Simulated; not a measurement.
## Fe wire along [100], 16 atoms a period: bands along the axis

The cell holds 16 atoms: 16 Fe. Its edges and angles: a = 15.290 Å, b = 15.290 Å, c = 2.714 Å, α = 90.0°, β = 90.0°, γ = 90.0°. Vacuum lies along a and b. The structure's axis is c.

* method: DFT PBE, plane waves, PAW; relaxation of a wire's period; PAW set soft_1 (and 1 further level or step)
* program: unnamed code
* settings of one run: cutoff 420 eV, 1×1×29 k-mesh, Fermi-Dirac occupations, smearing width 0.05 eV, collinear spin, PAW set soft 1, starting moments on Fe, summing to 38.4 μB
* cost: 2 runs, 9.6 min in all on 4 threads of Intel Xeon Platinum 8488C (Sapphire Rapids), shared host (the runs of this entry)
* notes: The run is spin-polarised, with a total moment of 42.68 μB a cell (absolute 44.23). Values taken over the cell’s volume include its vacuum. No search over magnetic orders was made; another may lie lower.
* cell length, PBE: 2.714 Å
* absolute moment, PBE: 44.3 μB
* ballistic conductance by band crossings, a lower bound, PBE: 11 G₀

Under PBE the cell's length is 2.71 Å, the absolute moment is 44.28 μB a cell, and the bands cross the Fermi level 22 times between Γ and Z, which gives a perfect wire at least 11 G₀ (opposite crossings within one step of the path cancel in such a count). In the perfect wire the moments were started parallel, and no opposed start was run.

[Hosts, paths, dates, database ids (printed as entryN), source tags and the programs' standing remarks are cut or masked in the printed files.]
